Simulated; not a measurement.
# Sc on Ag(100): change of the work function

How does Sc on the top site change the work function of Ag(100) as the layer fills?

Method: plane-wave DFT, LDA, built-in PAW.

### 1. The starting structure

The cell holds 4 atoms: 4 Ag. Its edges and angles: a = 2.892 Å, b = 2.892 Å, c = 24.135 Å, α = 90.0°, β = 90.0°, γ = 90.0°. Vacuum lies along c.

### 2. The clean slab

The bare slab comes first, as the zero from which every change is counted. The two lowest layers are held at bulk places and the upper ones relax. The dipole correction removes the false field that a one-sided slab makes across the periodic vacuum, so each face gets a flat vacuum level of its own.

File input.yaml:

```yaml
crystal:
  lattice:
    - [2.8920667351, 0.0, 0.0]
    - [0.0, 2.8920667351, 0.0]
    - [0.0, 0.0, 24.135]
  atoms:
    - { symbol: Ag, position: [0.5, 0.5, 0.3729024239] }
    - { symbol: Ag, position: [0.0, 0.0, 0.4576341413] }
    - { symbol: Ag, position: [0.5, 0.5, 0.5423658587] }
    - { symbol: Ag, position: [0.0, 0.0, 0.6270975761] }
kpoints:
  mp_grid: { grid: [10, 10, 1] }
hamiltonian:
  xc: lda
scf:
  occupations: { method: fermi_dirac, width: 0.1 }
  convergence: { dr2_threshold: 1.0e-08 }
efield:
  axis: 3
  dipole_correction: true
  ramp_position: 0.97
  ramp_width: 0.06
relax:
  f_tol: 0.02
  max_steps: 60
  constraints: [{ sites: [0, 1] }]
output:
  write_potential: true
  write_density: true
  volumetric_format: npy
```

Launch:

```console
$ dft run input.yaml --threads 4 --pin off --max-ram 12288MiB --backend cpu --events-out ev --progress --plain --runs-dir out
```

Numbers of over 12 decimals in the logs are rounded to 6 here.

Output:

```text
Engine: dft, aarch64-unknown-linux-gnu
Pseudopotentials: kind: paw
Pseudopotential: Ag, paw, valence charge 19, recommended cutoff 420 eV (normal), Ag.paw
Functional definition: SPW92
  exchange = slater_x
  correlation = pw_c
Crystal: 4 atoms, lattice volume = 201.866 Å³
Basis set: ecut = 420 eV, 3917 PW (Γ)
Bands: 46, of which v1, the nominal top of the filled ones, is band 38 counted from 1 (37 counted from 0)
Symmetry: 8 space group operations
k-points: 21 of 100
Non-local potential: Ag, projectors of the file, l = 0: 3, l = 1: 2, l = 2: 2, l = 3: 1
PAW form: soft (Blöchl's): semilocal exchange-correlation on the pseudo side does not see the compensation charge
PAW frozen core: Ag, regenerated for the run's functional, and the local potential with it (the file was generated under x = pbe(κ = 0.804, μ = 0.219515), c = pbe(β = 0.066725))
PAW one-centre angular grid: Ag, 590 points (default); XC on 64 Gauss nodes
Initial density: superposition of atomic densities (neutral atoms: chi_scale 0, normalization atom), corrected by the library's trained network
Initial wavefunctions: pseudopotential atomic-orbital guess
Functional: x = slater, c = lda
SCF iter   1: F=—  HF=-29831.158397 eV  |F-HF|=—  |Δ(HF+E_count)|=         —  Δρ=7.54e-3  dr2=1.02e-1  ethr=1.77e-3  p=0.000 e·Å  D=3.51e-13 V/Å  ΔV_dip=-0.00 eV  dr2_dipole=6.52e-9  V_vac-E_F(+/−)=4.54/4.54 eV  ⟨swp⟩=8.0  Hψ=4213  notcnv=0  defer=7
efield: sawtooth ramp at fractional position 0.9700 (set: `efield.ramp_position`, or a place that a band, a saddle search or an elastic batch's reference lends), width 0.0600; the density the first Hamiltonian is built on has a dipole p = 0.000 e·Å; the dipole correction subtracts the counter field D = 3.51e-13 V/Å, which shifts the + side's vacuum level by -0.00 eV against the − side's; the planar-averaged density in the ramp window peaks in size at 4.8e-6 e/Å³
preconditioner: auto → LDOS  [metal: Δε(μ)=0.229 eV  Ē_g=8.905 eV  σ=0.100 eV  W_gap=0.43  n_scr=44 (ndim 8)  ℏωp=17.3 eV  f_vac=0.610  D(μ)=0.95/eV (n_scr^D=6)  β→1.0]
SCF iter   2: F=—  HF=-29831.202797 eV  |F-HF|=—  |Δ(HF+E_count)|=   4.44e-2  Δρ=1.19e-2  dr2=2.32e-1  ethr=1.34e-4  p=0.000 e·Å  D=2.26e-6 V/Å  ΔV_dip=-0.00 eV  dr2_dipole=2.45e-8  V_vac-E_F(+/−)=4.66/4.66 eV  ⟨swp⟩=2.4  Hψ=2079  notcnv=0  defer=35
SCF iter   3: F=—  HF=-29831.132483 eV  |F-HF|=—  |Δ(HF+E_count)|=   7.03e-2  Δρ=9.59e-4  dr2=1.76e-3  ethr=1.34e-4  p=0.000 e·Å  D=1.99e-6 V/Å  ΔV_dip=-0.00 eV  dr2_dipole=2.33e-9  V_vac-E_F(+/−)=4.61/4.61 eV  ⟨swp⟩=2.0  Hψ=1860  notcnv=0  defer=35
SCF iter   4: F=—  HF=-29831.131780 eV  |F-HF|=—  |Δ(HF+E_count)|=   7.03e-4  Δρ=2.74e-4  dr2=1.68e-4  ethr=2.32e-6  p=0.000 e·Å  D=1.98e-6 V/Å  ΔV_dip=-0.00 eV  dr2_dipole=1.82e-10  V_vac-E_F(+/−)=4.61/4.61 eV  ⟨swp⟩=3.3  Hψ=1946  notcnv=0  defer=35
SCF iter   5: F=—  HF=-29831.131743 eV  |F-HF|=—  |Δ(HF+E_count)|=   3.73e-5  Δρ=5.59e-5  dr2=6.17e-6  ethr=2.22e-7  p=0.000 e·Å  D=1.44e-6 V/Å  ΔV_dip=-0.00 eV  dr2_dipole=2.63e-11  V_vac-E_F(+/−)=4.61/4.61 eV  ⟨swp⟩=2.1  Hψ=1468  notcnv=0  defer=35
SCF iter   6: F=—  HF=-29831.131760 eV  |F-HF|=—  |Δ(HF+E_count)|=   1.78e-5  Δρ=1.34e-5  dr2=4.54e-7  ethr=8.11e-9  p=0.000 e·Å  D=8.23e-7 V/Å  ΔV_dip=-0.00 eV  dr2_dipole=6.94e-12  V_vac-E_F(+/−)=4.61/4.61 eV  ⟨swp⟩=2.4  Hψ=1515  notcnv=0  defer=33
SCF iter   7: F=—  HF=-29831.131760 eV  |F-HF|=—  |Δ(HF+E_count)|=   5.72e-8  Δρ=3.82e-6  dr2=2.41e-8  ethr=5.98e-10  p=0.000 e·Å  D=3.19e-7 V/Å  ΔV_dip=-0.00 eV  dr2_dipole=7.47e-13  V_vac-E_F(+/−)=4.61/4.61 eV  ⟨swp⟩=2.0  Hψ=1416  notcnv=0  defer=33
SCF iter   8: F=-29831.131760 eV  HF=-29831.131760 eV  |F-HF|=1.70e-9  |Δ(HF+E_count)|=   6.15e-9  Δρ=1.13e-6  dr2=3.49e-9  ethr=1.32e-11  p=0.000 e·Å  D=1.17e-7 V/Å  ΔV_dip=-0.00 eV  dr2_dipole=5.23e-14  V_vac-E_F(+/−)=4.61/4.61 eV  ⟨swp⟩=8.7  Hψ=5781  notcnv=0
SCF 1 converged in 8 iterations: F = -29831.131760 eV  dr2 = 3.49e-9
  greatest PAW one-centre occupation: 1.002 electrons in one spin orbital (limit 2), on the Ag atom at site 2 (counted from 0), in its partial waves of l = 0
relax step   1: F+E_penalty+E_count = -29831.13176049 eV  Δ(F+E_penalty+E_count) = +0.000e0 eV  max|allowed force component| = 5.228e-1 eV/Å  Δτ_max = 0.0000 Å  (8 SCF iters, accepted)
Initial density: handed on by an earlier stage of this run
Initial wavefunctions: those handed on with the density
iter 1 solved again at ethr=6.15e-5 eV; its pass at ethr=3.10e-3 eV (dr2=4.67e-2 eV) is discarded
SCF iter   1: F=—  HF=-29831.209853 eV  |F-HF|=—  |Δ(HF+E_count)|=         —  Δρ=4.92e-3  dr2=4.94e-2  ethr=6.15e-5  p=0.000 e·Å  D=1.93e-7 V/Å  ΔV_dip=-0.00 eV  dr2_dipole=1.04e-3  V_vac-E_F(+/−)=4.58/4.58 eV  ⟨swp⟩=2.0  Hψ=3987  notcnv=0  defer=32
efield: sawtooth ramp at fractional position 0.9700 (set: `efield.ramp_position`, or a place that a band, a saddle search or an elastic batch's reference lends), width 0.0600; the density the first Hamiltonian is built on has a dipole p = 0.000 e·Å; the dipole correction subtracts the counter field D = 1.93e-7 V/Å, which shifts the + side's vacuum level by -0.00 eV against the − side's; the planar-averaged density in the ramp window peaks in size at 3.5e-7 e/Å³
preconditioner: auto → LDOS  [metal: Δε(μ)=0.183 eV  Ē_g=9.132 eV  σ=0.100 eV  W_gap=0.38  n_scr=44 (ndim 8)  ℏωp=17.3 eV  f_vac=0.618  D(μ)=0.86/eV (n_scr^D=6)  β→1.0]
SCF iter   2: F=—  HF=-29831.214337 eV  |F-HF|=—  |Δ(HF+E_count)|=   4.48e-3  Δρ=5.78e-3  dr2=8.13e-2  ethr=6.15e-5  p=-0.004 e·Å  D=-3.18e-3 V/Å  ΔV_dip=0.08 eV  dr2_dipole=1.23e-3  V_vac-E_F(+/−)=4.70/4.62 eV  ⟨swp⟩=2.2  Hψ=1843  notcnv=0  defer=33
SCF iter   3: F=—  HF=-29831.193044 eV  |F-HF|=—  |Δ(HF+E_count)|=   2.13e-2  Δρ=8.02e-4  dr2=1.25e-3  ethr=6.15e-5  p=0.001 e·Å  D=1.26e-3 V/Å  ΔV_dip=-0.03 eV  dr2_dipole=1.01e-4  V_vac-E_F(+/−)=4.57/4.60 eV  ⟨swp⟩=2.0  Hψ=1824  notcnv=0  defer=34
SCF iter   4: F=—  HF=-29831.192922 eV  |F-HF|=—  |Δ(HF+E_count)|=   1.23e-4  Δρ=4.38e-4  dr2=4.16e-4  ethr=1.64e-6  p=0.002 e·Å  D=1.46e-3 V/Å  ΔV_dip=-0.04 eV  dr2_dipole=1.40e-5  V_vac-E_F(+/−)=4.56/4.60 eV  ⟨swp⟩=2.4  Hψ=1824  notcnv=0  defer=37
SCF iter   5: F=—  HF=-29831.192852 eV  |F-HF|=—  |Δ(HF+E_count)|=   6.98e-5  Δρ=1.74e-4  dr2=5.80e-5  ethr=5.47e-7  p=0.002 e·Å  D=1.41e-3 V/Å  ΔV_dip=-0.03 eV  dr2_dipole=1.14e-6  V_vac-E_F(+/−)=4.56/4.60 eV  ⟨swp⟩=2.0  Hψ=1245  notcnv=0  defer=37
[...]
SCF iter   3: F=—  HF=-29831.198147 eV  |F-HF|=—  |Δ(HF+E_count)|=   3.61e-3  Δρ=4.99e-4  dr2=4.30e-4  ethr=1.46e-5  p=0.002 e·Å  D=1.93e-3 V/Å  ΔV_dip=-0.05 eV  dr2_dipole=7.04e-7  V_vac-E_F(+/−)=4.56/4.61 eV  ⟨swp⟩=2.0  Hψ=1564  notcnv=0  defer=37
SCF iter   4: F=—  HF=-29831.198058 eV  |F-HF|=—  |Δ(HF+E_count)|=   8.87e-5  Δρ=2.77e-4  dr2=1.48e-4  ethr=5.65e-7  p=0.002 e·Å  D=1.49e-3 V/Å  ΔV_dip=-0.04 eV  dr2_dipole=2.96e-6  V_vac-E_F(+/−)=4.57/4.61 eV  ⟨swp⟩=2.9  Hψ=1933  notcnv=0  defer=37
SCF iter   5: F=—  HF=-29831.198024 eV  |F-HF|=—  |Δ(HF+E_count)|=   3.39e-5  Δρ=6.14e-5  dr2=7.15e-6  ethr=1.95e-7  p=0.002 e·Å  D=1.50e-3 V/Å  ΔV_dip=-0.04 eV  dr2_dipole=7.49e-8  V_vac-E_F(+/−)=4.57/4.61 eV  ⟨swp⟩=2.0  Hψ=1455  notcnv=0  defer=37
SCF iter   6: F=—  HF=-29831.197987 eV  |F-HF|=—  |Δ(HF+E_count)|=   3.72e-5  Δρ=1.59e-5  dr2=5.37e-7  ethr=9.41e-9  p=0.002 e·Å  D=1.48e-3 V/Å  ΔV_dip=-0.04 eV  dr2_dipole=1.12e-8  V_vac-E_F(+/−)=4.57/4.61 eV  ⟨swp⟩=2.0  Hψ=1707  notcnv=0  defer=36
SCF iter   7: F=—  HF=-29831.197987 eV  |F-HF|=—  |Δ(HF+E_count)|=   8.33e-8  Δρ=3.23e-6  dr2=2.40e-8  ethr=7.06e-10  p=0.002 e·Å  D=1.47e-3 V/Å  ΔV_dip=-0.04 eV  dr2_dipole=3.35e-10  V_vac-E_F(+/−)=4.57/4.61 eV  ⟨swp⟩=2.0  Hψ=1371  notcnv=0  defer=36
SCF iter   8: F=-29831.197987 eV  HF=-29831.197987 eV  |F-HF|=6.04e-9  |Δ(HF+E_count)|=   6.92e-9  Δρ=1.94e-6  dr2=7.71e-9  ethr=1.32e-11  p=0.002 e·Å  D=1.47e-3 V/Å  ΔV_dip=-0.04 eV  dr2_dipole=7.92e-12  V_vac-E_F(+/−)=4.57/4.61 eV  ⟨swp⟩=9.0  Hψ=6277  notcnv=0
SCF 3 converged in 8 iterations: F = -29831.197987 eV  dr2 = 7.71e-9
relax step   3: F+E_penalty+E_count = -29831.19798684 eV  Δ(F+E_penalty+E_count) = -5.198e-3 eV  max|allowed force component| = 3.579e-2 eV/Å  Δτ_max = 0.0741 Å  (8 SCF iters, accepted)
SCF iter   1: F=—  HF=-29831.198277 eV  |F-HF|=—  |Δ(HF+E_count)|=         —  Δρ=3.20e-4  dr2=1.88e-4  ethr=2.52e-6  p=0.002 e·Å  D=1.47e-3 V/Å  ΔV_dip=-0.04 eV  dr2_dipole=1.67e-7  V_vac-E_F(+/−)=4.57/4.61 eV  ⟨swp⟩=3.0  Hψ=2460  notcnv=0  defer=40
efield: sawtooth ramp at fractional position 0.9700 (set: `efield.ramp_position`, or a place that a band, a saddle search or an elastic batch's reference lends), width 0.0600; the density the first Hamiltonian is built on has a dipole p = 0.002 e·Å; the dipole correction subtracts the counter field D = 1.47e-3 V/Å, which shifts the + side's vacuum level by -0.04 eV against the − side's; the planar-averaged density in the ramp window peaks in size at 5.6e-7 e/Å³
preconditioner: auto → LDOS  [metal: Δε(μ)=0.086 eV  Ē_g=9.202 eV  σ=0.100 eV  W_gap=0.21  n_scr=44 (ndim 8)  ℏωp=17.3 eV  f_vac=0.622  D(μ)=0.87/eV (n_scr^D=6)  β→1.0]
SCF iter   2: F=—  HF=-29831.198245 eV  |F-HF|=—  |Δ(HF+E_count)|=   3.16e-5  Δρ=2.76e-4  dr2=2.91e-4  ethr=2.47e-7  p=0.002 e·Å  D=1.75e-3 V/Å  ΔV_dip=-0.04 eV  dr2_dipole=3.21e-5  V_vac-E_F(+/−)=4.56/4.61 eV  ⟨swp⟩=2.9  Hψ=1966  notcnv=0  defer=40
SCF iter   3: F=—  HF=-29831.198196 eV  |F-HF|=—  |Δ(HF+E_count)|=   4.98e-5  Δρ=7.94e-5  dr2=1.24e-5  ethr=2.47e-7  p=0.002 e·Å  D=1.40e-3 V/Å  ΔV_dip=-0.03 eV  dr2_dipole=8.45e-10  V_vac-E_F(+/−)=4.57/4.61 eV  ⟨swp⟩=2.0  Hψ=1510  notcnv=0  defer=40
SCF iter   4: F=—  HF=-29831.198178 eV  |F-HF|=—  |Δ(HF+E_count)|=   1.74e-5  Δρ=5.59e-5  dr2=6.31e-6  ethr=1.63e-8  p=0.002 e·Å  D=1.48e-3 V/Å  ΔV_dip=-0.04 eV  dr2_dipole=1.55e-7  V_vac-E_F(+/−)=4.57/4.61 eV  ⟨swp⟩=2.7  Hψ=1783  notcnv=0  defer=40
SCF iter   5: F=—  HF=-29831.198156 eV  |F-HF|=—  |Δ(HF+E_count)|=   2.18e-5  Δρ=1.08e-5  dr2=2.72e-7  ethr=8.30e-9  p=0.002 e·Å  D=1.47e-3 V/Å  ΔV_dip=-0.04 eV  dr2_dipole=9.80e-9  V_vac-E_F(+/−)=4.57/4.61 eV  ⟨swp⟩=2.0  Hψ=1431  notcnv=0  defer=40
SCF iter   6: F=—  HF=-29831.198156 eV  |F-HF|=—  |Δ(HF+E_count)|=   7.43e-8  Δρ=3.17e-6  dr2=1.89e-8  ethr=3.58e-10  p=0.002 e·Å  D=1.47e-3 V/Å  ΔV_dip=-0.04 eV  dr2_dipole=1.54e-11  V_vac-E_F(+/−)=4.57/4.61 eV  ⟨swp⟩=2.0  Hψ=1686  notcnv=0  defer=40
SCF iter   7: F=-29831.198156 eV  HF=-29831.198156 eV  |F-HF|=3.78e-10  |Δ(HF+E_count)|=   4.61e-9  Δρ=5.60e-7  dr2=6.17e-10  ethr=1.32e-11  p=0.002 e·Å  D=1.47e-3 V/Å  ΔV_dip=-0.04 eV  dr2_dipole=3.03e-14  V_vac-E_F(+/−)=4.57/4.61 eV  ⟨swp⟩=9.0  Hψ=5905  notcnv=0
SCF 4 converged in 7 iterations: F = -29831.198156 eV  dr2 = 6.17e-10
relax step   4: F+E_penalty+E_count = -29831.19815624 eV  Δ(F+E_penalty+E_count) = -1.694e-4 eV  max|allowed force component| = 3.413e-3 eV/Å  Δτ_max = 0.0089 Å  (7 SCF iters, accepted)
NSCF: frozen V_eff on 21 k-points
the band table was solved once a step of the walk had ended and its energy, with any forces and stress, was formed, with the checks that follow a solve (4911 applications of the Hamiltonian). They found nothing against the state; the energy, forces and stress were not computed again (output.eigenvalues in the input reference)
WARN: The output density's exchange-correlation potential varies sharply where the density is thin. Do not read a vacuum level from v_tot or v_xc, or from such a field of the output density. On a cell that repeats whose density bears no net charge and no dipole along the vacuum's axis use v_es (v_loc + v_h of the components); under efield.dipole_correction with no amplitude use v_es + v_field, which holds any externa [...]
SCF converged after 7 iterations
Free energy (F): -29831.198156 eV
Harris-Foulkes:  -29831.198156 eV  (|F-HF|=3.78e-10)
Internal energy: -29831.166874 eV  (E = F + TS)
E sigma→0 (E₀):  -29831.182515 eV
Entropy (-TS):   -0.031282 eV (-7.820 meV/atom)
Fermi energy:    2.739508 eV
Dipole field:    D = 0.001470 V/Å  (p = 0.001640 e·Å, saw-weighted, corrected)
Work function:   Φ+ = 4.5704 eV   Φ− = 4.6059 eV
Levels:          The Fermi level and band energies are counted from a zero that moves with the ramp; work functions are not
--- Per-component energies (eV) ---
  E_band       = -2038.431419
  E_kinetic    = 2110.452852
  E_local      = -125852.872469  (includes V_loc(G=0)·N_el)
  E_nonlocal   = 347.108067
  E_hartree    = 61974.233990
  E_xc         = -733.112755
  E_vxc        = -936.311476  (∫ρ·V_xc dr)
  E_paw        = -15082.598160  (= ΣΔE_a)
  E_vpaw       = -1655.286746  (= ΣTr[D̂ρ^β])
  E_aug_tail   = 0.001039  (compensation charges beyond the density's cutoff)
  E_efield     = 0.000001  (sawtooth field / dipole correction)
  E_vefield    = 0.010377  (∫n·V_field dr)
  E_ewald      = 47402.721331
  E_core_change = 2.899230  (= ΣΔE_core)
  E_smearing   = -0.031282  (= −TS)
  E_closure    = -0.000000  (closes the sum)
  Σ components = -29831.198156   (vs F -29831.198156, Δ=0.00e0)
--- Forces (eV/Å), atoms counted from 1 ---
  atom   1  Ag    -0.00000000     0.00000000     0.50038070
  atom   2  Ag     0.00000000     0.00000000    -0.50228645
  atom   3  Ag     0.00000000     0.00000000     0.00341294
  atom   4  Ag     0.00000000     0.00000000    -0.00152578
  max |Σ_I F_I| component: 1.86e-5 eV/Å
--- Band table (eV; the first three rows and the last of 21) ---
  k-point 0: bands = [... 34 lower, -0.3050, -0.1869, -0.0946, -0.0946, 0.1433, 2.6168, 4.2676, 7.2241, ... 4 higher]
  k-point 1: bands = [... 34 lower, -0.4575, -0.3995, -0.2416, -0.0606, 0.5297, 2.9163, 4.6631, 7.4127, ... 4 higher]
  k-point 2: bands = [... 34 lower, -0.5419, -0.5236, -0.2241, -0.0712, 1.1818, 3.6702, 5.6345, 7.9569, ... 4 higher]
  k-point 20: bands = [... 34 lower, 0.1664, 0.2708, 4.8821, 4.8821, 7.0889, 7.0889, 9.4100, 9.4636, ... 4 higher]
--- Relaxed structure (4 steps of the walk, 4 accepted, 0 SCFs on fresh bases) ---
  F+E_penalty+E_count = -29831.19815624 eV   max|allowed force component| = 3.413e-3 eV/Å
  atoms:
    - { symbol: Ag, position: [0.5, 0.5, 0.3729024239] }
    - { symbol: Ag, position: [0.0, 0.0, 0.4576341413] }
    - { symbol: Ag, position: [0.5, 0.5, 0.537919] }
    - { symbol: Ag, position: [0, 0.0, 0.616152] }
```

It took 14 s on 4 threads of Arm Neoverse V2, shared host; peak memory 0.52 GiB; 54 s of CPU time.

Relaxation path:

```csv
step,energy less that of the first step (eV),largest force component (eV/Å)
1,0.0000,0.5228
2,-0.0610,0.1205
3,-0.0662,0.0358
4,-0.0664,0.0034
```

Forces are held to the 8 operations that the run works with; a distortion that breaks them can't arise in this run.

The atoms that moved most (Å):

```csv
atom,dx,dy,dz,length
Ag4,0.000,0.000,-0.264,0.264
Ag3,0.000,0.000,-0.107,0.107
```

Final coordinates:

```xyz
4
Lattice="2.8921 0.0000 0.0000 0.0000 2.8921 0.0000 0.0000 0.0000 24.1350" Properties=species:S:1:pos:R:3
Ag    1.4460    1.4460    9.0000
Ag    0.0000    0.0000   11.0450
Ag    1.4460    1.4460   12.9827
Ag    0.0000    0.0000   14.8708
```

Numbers from this step:

```
energy at zero smearing        : -29831.1825 eV
work function, upper face      : 4.570 eV
work function, lower face      : 4.606 eV
dipole along the normal        : 0.001640 e·Å
step between the vacuum levels : -0.03550 eV
```

Running mean over 2.045 Å of the planar mean; the ramp of the sawtooth is left out. Table of electron's electrostatic potential energy less the Fermi level by z:

z (Å), electron's electrostatic potential energy less the Fermi level (eV) and a bar from the least value:
```
      3.0       4.61 ##############################
      3.5       4.61 ##############################
      4.0       4.61 ##############################
      4.5       4.61 ##############################
      5.0       4.60 ##############################
      5.5       4.59 ##############################
      6.0       4.56 ##############################
      6.5       4.45 ##############################
      7.0       4.02 ############################
      7.5       2.32 ########################
      8.0      -0.93 ################
      8.5      -4.03 #######
      9.0      -5.40 ####
      9.5      -5.67 ###
     10.0      -5.74 ###
     10.5      -5.81 ###
     11.0      -5.96 ##
     11.5      -6.36 #
     12.0      -6.61 #
     12.5      -6.45 #
     13.0      -6.28 ##
     13.5      -6.70 
     14.0      -6.87 
     14.5      -6.37 #
     15.0      -5.43 ####
     15.5      -3.43 #########
     16.0      -0.06 ##################
     16.5       2.90 ##########################
     17.0       4.16 #############################
     17.5       4.46 ##############################
     18.0       4.54 ##############################
     18.5       4.56 ##############################
     19.0       4.57 ##############################
     19.5       4.57 ##############################
     20.0       4.57 ##############################
     20.5       4.57 ##############################
     21.0       4.57 ##############################
```

The relaxation took 4 steps and lowered the energy by 0.066 eV; the largest force on the free atoms ends at 0.0034 eV/Å.

The work function of the upper face is 4.57 eV.

[end of part 1 of 6]

[Logs are printed without paths, hosts, clocks, repeated set-up lines and the standing remarks that a program may print on its own settings, such as how far it seeks lower states.]

[Hosts, paths, dates, database ids (printed as entryN), source tags and the programs' standing remarks are cut or masked in the printed files.]

[Maps of the electrostatic potential energy from the program leave out the sawtooth potential of an applied field or a dipole correction, so their vacuum need not be flat; planar profiles and work functions include it.]
